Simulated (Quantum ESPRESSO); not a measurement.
# KZnCl3 (invented, perovskite type): band edges, effective masses and transport, part 3 of 6

Wanted: the gap, valleys, effective masses and constant-relaxation-time transport of KZnCl3 (invented, perovskite type).

Quantum ESPRESSO 7.5; DFT PBEsol, scalar-relativistic, plane waves, GBRV ultrasoft pseudopotentials.

So far, gap on the ground-state mesh (eV): step 2 (a first look on a coarse mesh) 1.08; step 3 (relaxation) 1.55. The relaxed cell has a = 4.863 Å (conventional setting).

## 4. Ground state

The self-consistent density of the unstrained cell, on which its band runs build.

scf.in reads:

```
 &control
    calculation='scf',
    prefix='x',
    outdir='./tmp',
    pseudo_dir='./pseudo',
    tprnfor=.true.,
    tstress=.true.,
 /
 &system
    ibrav=0,
    nat=5,
    ntyp=3,
    ecutwfc=45.0,
    ecutrho=270.0,
    occupations='fixed',
    nbnd=27,
 /
 &electrons
    conv_thr=1.0d-12,
    mixing_beta=0.7,
    electron_maxstep=100,
 /
ATOMIC_SPECIES
 K      39.0983  K.upf
 Zn     65.3800  Zn.upf
 Cl     35.4500  Cl.upf
CELL_PARAMETERS angstrom
     4.863044324    0.000000000    0.000000000
     0.000000000    4.863044324    0.000000000
     0.000000000    0.000000000    4.863044324
ATOMIC_POSITIONS crystal
 K      0.000000000   0.000000000   0.000000000
 Zn     0.500000000   0.500000000   0.500000000
 Cl     0.500000000   0.500000000   0.000000000
 Cl     0.500000000   0.000000000   0.500000000
 Cl     0.000000000   0.500000000   0.500000000
K_POINTS automatic
 6 6 6 0 0 0
```

Launch:

```sh
OMP_NUM_THREADS=1 mpirun -n 4 pw.x -nk 4 -in scf.in > scf.out
```

Output:

```text
[banner, memory and clock lines left out]
Program PWSCF v.7.5

     Message from routine setup:
     using ibrav=0 with symmetry is DISCOURAGED, use correct ibrav instead

     G-vector sticks info

     bravais-lattice index     =            0
     lattice parameter (alat)  =       9.1898  a.u.
     unit-cell volume          =     776.1064 (a.u.)^3
     number of atoms/cell      =            5
     number of atomic types    =            3
     number of electrons       =        50.00
     number of Kohn-Sham states=           27
     kinetic-energy cutoff     =      45.0000  Ry
     charge density cutoff     =     270.0000  Ry
     scf convergence threshold =      1.0E-12
     mixing beta               =       0.7000
     number of iterations used =            8  plain     mixing
     Exchange-correlation= SLA  PW   PSX  PSC
                           (   1   4  10   8   0   0   0)

     celldm(1)=   9.189822  celldm(2)=   0.000000  celldm(3)=   0.000000
     celldm(4)=   0.000000  celldm(5)=   0.000000  celldm(6)=   0.000000

     crystal axes: (cart. coord. in units of alat)
               a(1) = (   1.000000   0.000000   0.000000 )
               a(2) = (   0.000000   1.000000   0.000000 )
               a(3) = (   0.000000   0.000000   1.000000 )

     reciprocal axes: (cart. coord. in units 2 pi/alat)
               b(1) = (  1.000000  0.000000  0.000000 )
               b(2) = (  0.000000  1.000000  0.000000 )
               b(3) = (  0.000000  0.000000  1.000000 )

     PseudoPot. # 1 for K  read from file:
     ./pseudo/K.upf
     Pseudo is Ultrasoft + core correction, Zval =  9.0
     Using radial grid of  841 points,  6 beta functions with:
                l(1) =   0
                l(2) =   0
                l(3) =   1
                l(4) =   1
                l(5) =   2
                l(6) =   2
     Q(r) pseudized with  6 coefficients,  rinner =    1.500   1.500   1.500
                                                       1.500   1.500

     PseudoPot. # 2 for Zn read from file:
     ./pseudo/Zn.upf
     Pseudo is Ultrasoft, Zval = 20.0
     Using radial grid of  943 points,  6 beta functions with:
                l(1) =   0
                l(2) =   0
                l(3) =   1
                l(4) =   1
                l(5) =   2
                l(6) =   2
     Q(r) pseudized with  8 coefficients,  rinner =    1.100   1.100   1.100
                                                       1.100   1.100

     PseudoPot. # 3 for Cl read from file:
     ./pseudo/Cl.upf
     Pseudo is Ultrasoft + core correction, Zval =  7.0
     Using radial grid of  909 points,  6 beta functions with:
                l(1) =   0
                l(2) =   0
                l(3) =   1
                l(4) =   1
                l(5) =   2
                l(6) =   2
     Q(r) pseudized with  8 coefficients,  rinner =    1.300   1.300   1.300
                                                       1.300   1.300

     atomic species   valence    mass     pseudopotential
     K                 9.00    39.09830     K ( 1.00)
     Zn               20.00    65.38000     Zn( 1.00)
     Cl                7.00    35.45000     Cl( 1.00)

     48 Sym. Ops., with inversion, found

   Cartesian axes

     site n.     atom                  positions (alat units)
         1        K      tau(   1) = (   0.0000000   0.0000000   0.0000000  )
         2        Zn     tau(   2) = (   0.5000000   0.5000000   0.5000000  )
         3        Cl     tau(   3) = (   0.5000000   0.5000000   0.0000000  )
         4        Cl     tau(   4) = (   0.5000000   0.0000000   0.5000000  )
         5        Cl     tau(   5) = (   0.0000000   0.5000000   0.5000000  )

     number of k points=    20
                       cart. coord. in units 2pi/alat
        k(    1) = (   0.0000000   0.0000000   0.0000000), wk =   0.0092593
        k(    2) = (   0.0000000   0.0000000   0.1666667), wk =   0.0555556
        k(    3) = (   0.0000000   0.0000000   0.3333333), wk =   0.0555556
        k(    4) = (   0.0000000   0.0000000  -0.5000000), wk =   0.0277778
        k(    5) = (   0.0000000   0.1666667   0.1666667), wk =   0.1111111
        k(    6) = (   0.0000000   0.1666667   0.3333333), wk =   0.2222222
        k(    7) = (   0.0000000   0.1666667  -0.5000000), wk =   0.1111111
        k(    8) = (   0.0000000   0.3333333   0.3333333), wk =   0.1111111
        k(    9) = (   0.0000000   0.3333333  -0.5000000), wk =   0.1111111
        k(   10) = (   0.0000000  -0.5000000  -0.5000000), wk =   0.0277778
        k(   11) = (   0.1666667   0.1666667   0.1666667), wk =   0.0740741
        k(   12) = (   0.1666667   0.1666667   0.3333333), wk =   0.2222222
        k(   13) = (   0.1666667   0.1666667  -0.5000000), wk =   0.1111111
        k(   14) = (   0.1666667   0.3333333   0.3333333), wk =   0.2222222
        k(   15) = (   0.1666667   0.3333333  -0.5000000), wk =   0.2222222
        k(   16) = (   0.1666667  -0.5000000  -0.5000000), wk =   0.0555556
        k(   17) = (   0.3333333   0.3333333   0.3333333), wk =   0.0740741
        k(   18) = (   0.3333333   0.3333333  -0.5000000), wk =   0.1111111
        k(   19) = (   0.3333333  -0.5000000  -0.5000000), wk =   0.0555556
        k(   20) = (  -0.5000000  -0.5000000  -0.5000000), wk =   0.0092593

     Dense  grid:    57873 G-vectors     FFT dimensions: (  50,  50,  50)

     Smooth grid:    31559 G-vectors     FFT dimensions: (  40,  40,  40)

     Initial potential from superposition of free atoms

     starting charge      49.4962, renormalised to      50.0000

     negative rho (up, down):  4.610E-02 0.000E+00
     Starting wfcs are   33 randomized atomic wfcs

     per-process dynamical memory:    52.8 Mb

     Self-consistent Calculation

     iteration #  1     ecut=    45.00 Ry     beta= 0.70
     Davidson diagonalization with overlap
     ethr =  1.00E-02,  avg # of iterations =  2.8

     negative rho (up, down):  4.694E-02 0.000E+00

     total energy              =    -617.86352808 Ry
     estimated scf accuracy    <       0.72007745 Ry

     iteration #  2     ecut=    45.00 Ry     beta= 0.70
     Davidson diagonalization with overlap
     ethr =  1.44E-03,  avg # of iterations =  3.1

     negative rho (up, down):  4.545E-02 0.000E+00

     total energy              =    -618.13213112 Ry
     estimated scf accuracy    <       0.88584755 Ry

     iteration #  3     ecut=    45.00 Ry     beta= 0.70
     Davidson diagonalization with overlap
     ethr =  1.44E-03,  avg # of iterations =  2.0

     negative rho (up, down):  4.425E-02 0.000E+00

     total energy              =    -618.28428643 Ry
[...]
total energy              =    -618.29262730 Ry
     estimated scf accuracy    <       0.00008039 Ry

     iteration #  6     ecut=    45.00 Ry     beta= 0.70
     Davidson diagonalization with overlap
     ethr =  1.61E-07,  avg # of iterations =  5.8

     negative rho (up, down):  4.432E-02 0.000E+00

     total energy              =    -618.29268863 Ry
     estimated scf accuracy    <       0.00001917 Ry

     iteration #  7     ecut=    45.00 Ry     beta= 0.70
     Davidson diagonalization with overlap
     ethr =  3.83E-08,  avg # of iterations =  4.2

     negative rho (up, down):  4.430E-02 0.000E+00

     total energy              =    -618.29269605 Ry
     estimated scf accuracy    <       0.00000008 Ry

     iteration #  8     ecut=    45.00 Ry     beta= 0.70
     Davidson diagonalization with overlap
     ethr =  1.58E-10,  avg # of iterations = 13.9

     negative rho (up, down):  4.429E-02 0.000E+00

     total energy              =    -618.29269702 Ry
     estimated scf accuracy    <       0.00000003 Ry

     iteration #  9     ecut=    45.00 Ry     beta= 0.70
     Davidson diagonalization with overlap
     ethr =  5.80E-11,  avg # of iterations =  2.5

     negative rho (up, down):  4.429E-02 0.000E+00

     total energy              =    -618.29269702 Ry
     estimated scf accuracy    <          3.0E-09 Ry

     iteration # 10     ecut=    45.00 Ry     beta= 0.70
     Davidson diagonalization with overlap
     ethr =  5.98E-12,  avg # of iterations =  5.9

     negative rho (up, down):  4.429E-02 0.000E+00

     total energy              =    -618.29269702 Ry
     estimated scf accuracy    <          2.5E-10 Ry

     iteration # 11     ecut=    45.00 Ry     beta= 0.70
     Davidson diagonalization with overlap
     ethr =  5.06E-13,  avg # of iterations =  5.2

     negative rho (up, down):  4.429E-02 0.000E+00

     total energy              =    -618.29269702 Ry
     estimated scf accuracy    <          8.6E-11 Ry

     iteration # 12     ecut=    45.00 Ry     beta= 0.70
     Davidson diagonalization with overlap
     ethr =  1.73E-13,  avg # of iterations =  2.6

     negative rho (up, down):  4.429E-02 0.000E+00

     total energy              =    -618.29269702 Ry
     estimated scf accuracy    <          5.3E-12 Ry

     iteration # 13     ecut=    45.00 Ry     beta= 0.70
     Davidson diagonalization with overlap
     ethr =  1.00E-13,  avg # of iterations =  1.6

     negative rho (up, down):  4.429E-02 0.000E+00

     End of self-consistent calculation

          k = 0.0000 0.0000 0.0000 (  3911 PWs)   bands (ev):

  -120.2035 -74.5495 -74.5495 -74.5495 -24.0864 -10.5321  -9.4364  -9.4364
    -7.6373  -7.6373  -7.6373  -1.5366  -1.5366  -1.5366  -1.3502  -1.3502
     0.0761   0.0761   0.0761   2.7291   2.7291   2.7291   3.0545   3.0545
     3.0545   5.1371   9.0117

          k = 0.0000 0.0000 0.1667 (  3927 PWs)   bands (ev):

  -120.2035 -74.5496 -74.5495 -74.5495 -24.0861 -10.4778  -9.4972  -9.4335
    -7.6354  -7.6354  -7.6196  -1.6234  -1.5529  -1.5529  -1.5363  -1.3500
     0.1349   0.1349   0.3183   2.6531   2.6704   2.6783   2.6783   2.9980
     2.9980   5.8047   9.3914

          k = 0.0000 0.0000 0.3333 (  3972 PWs)   bands (ev):

  -120.2036 -74.5497 -74.5496 -74.5496 -24.0855 -10.3448  -9.6404  -9.4278
    -7.6317  -7.6317  -7.5880  -2.0206  -1.5836  -1.5836  -1.5358  -1.3497
     0.2587   0.2587   0.7172   2.0573   2.5094   2.5486   2.5486   2.9091
     2.9091   7.2095  10.3003

          k = 0.0000 0.0000-0.5000 (  3980 PWs)   bands (ev):

  -120.2036 -74.5497 -74.5496 -74.5496 -24.0852 -10.2536  -9.7354  -9.4249
    -7.6298  -7.6298  -7.5739  -2.1810  -1.5981  -1.5981  -1.5355  -1.3495
     0.3250   0.3250   0.9613   1.7185   2.4412   2.4706   2.4706   2.8747
     2.8747   8.2101  10.9785

          k = 0.0000 0.1667 0.1667 (  3930 PWs)   bands (ev):

  -120.2035 -74.5496 -74.5495 -74.5495 -24.0858 -10.4227  -9.5207  -9.4630
    -7.6336  -7.6269  -7.6145  -1.6807  -1.5775  -1.5535  -1.5521  -1.5233
    -0.0824   0.1982   0.8070   2.2398   2.5495   2.6394   2.7740   2.9262
     3.1399   6.2662   9.7252

          k = 0.0000 0.1667 0.3333 (  3976 PWs)   bands (ev):

  -120.2036 -74.5497 -74.5496 -74.5496 -24.0853 -10.2864  -9.6454  -9.4683
[...]
3.1073   7.4725  10.5549

          k = 0.0000 0.1667-0.5000 (  3966 PWs)   bands (ev):

[...]
2.9452   8.4365  11.2108

          k = 0.0000 0.3333 0.3333 (  3966 PWs)   bands (ev):

[...]
3.4057   8.3112  11.2013

          k = 0.0000 0.3333-0.5000 (  3958 PWs)   bands (ev):

[...]
3.3851   9.1813  11.2126

          k = 0.0000-0.5000-0.5000 (  3932 PWs)   bands (ev):

[...]
3.5631  10.2145  10.9914

          k = 0.1667 0.1667 0.1667 (  3965 PWs)   bands (ev):

[...]
3.1329   6.6219   9.9962

          k = 0.1667 0.1667 0.3333 (  3959 PWs)   bands (ev):

[...]
3.0959   7.6802  10.6882

          k = 0.1667 0.1667-0.5000 (  3938 PWs)   bands (ev):

[...]
3.0403   8.6118  11.2727

          k = 0.1667 0.3333 0.3333 (  3958 PWs)   bands (ev):

[...]
3.4058   8.4113  11.0320

          k = 0.1667 0.3333-0.5000 (  3948 PWs)   bands (ev):

[...]
3.3937   9.2422  10.9356

          k = 0.1667-0.5000-0.5000 (  3948 PWs)   bands (ev):

[...]
3.5690  10.2458  10.6892

          k = 0.3333 0.3333 0.3333 (  3953 PWs)   bands (ev):

[...]
3.4104   8.8365  10.8062

          k = 0.3333 0.3333-0.5000 (  3966 PWs)   bands (ev):

[...]
-7.6577  -7.6383  -7.6320  -2.1968  -2.0258  -1.9136  -1.6702  -1.6632
    -1.6420   1.4378   1.5722   1.6323   2.6373   3.2699   3.3018   3.3935
     3.4460   9.4813  10.3718

          k = 0.3333-0.5000-0.5000 (  3960 PWs)   bands (ev):

  -120.2036 -74.5496 -74.5496 -74.5496 -24.0834  -9.7384  -9.7163  -9.7163
    -7.6562  -7.6514  -7.6514  -2.2861  -2.1497  -1.9843  -1.6889  -1.6637
    -1.6637   1.4048   1.5513   1.5513   3.0036   3.3736   3.3736   3.5710
     3.5808  10.0750  10.1102

          k =-0.5000-0.5000-0.5000 (  3912 PWs)   bands (ev):

  -120.2035 -74.5495 -74.5495 -74.5495 -24.0832  -9.7036  -9.7036  -9.7036
    -7.6670  -7.6670  -7.6670  -2.4207  -2.1492  -2.1492  -1.6846  -1.6846
    -1.6846   1.4584   1.4584   1.4584   3.5748   3.5748   3.5868   3.5868
     3.5868   9.8370  10.1817

     highest occupied, lowest unoccupied level (ev):     3.5868    5.1371

!    total energy              =    -618.29269702 Ry
     estimated scf accuracy    <          9.9E-15 Ry

     The total energy is the sum of the following terms:
     one-electron contribution =    -554.73969252 Ry
     hartree contribution      =     292.02096764 Ry
     xc contribution           =     -78.90295521 Ry
     ewald contribution        =    -276.67101694 Ry

     convergence has been achieved in  13 iterations

     negative rho (up, down):  4.429E-02 0.000E+00

     Forces acting on atoms (cartesian axes, Ry/au):

     atom    1 type  1   force =     0.00000000    0.00000000    0.00000000
     atom    2 type  2   force =     0.00000000    0.00000000    0.00000000
     atom    3 type  3   force =     0.00000000    0.00000000    0.00000000
     atom    4 type  3   force =     0.00000000    0.00000000    0.00000000
     atom    5 type  3   force =     0.00000000    0.00000000    0.00000000

     Total force =     0.000000     Total SCF correction =     0.000000

     Computing stress (Cartesian axis) and pressure

     negative rho (up, down):  4.429E-02 0.000E+00
          total   stress  (Ry/bohr**3)                   (kbar)     P=       -0.70
  -0.00000474   0.00000000   0.00000000           -0.70        0.00        0.00
   0.00000000  -0.00000474   0.00000000            0.00       -0.70        0.00
   0.00000000   0.00000000  -0.00000474            0.00        0.00       -0.70

     XML data file, charge density, pseudopotentials, collected wavefunctions
```

It took 19 s on 4 MPI ranks of Intel Xeon Platinum 8488C (Sapphire Rapids), shared host; peak memory 0.14 GiB.

At this level the gap is 1.55 eV on the k-mesh of the self-consistent run, which can miss the band edges.

(Continued in part 4 of 6.)

[Launcher and loader lines and one remark on files are left out of these logs.]

[Logs are printed without paths, hosts, clocks, repeated set-up lines and the standing remarks that a program may print on its own settings, such as how far it seeks lower states.]

[Hosts, paths, dates, database ids (printed as entryN), source tags and the programs' standing remarks are cut or masked in the printed files.]
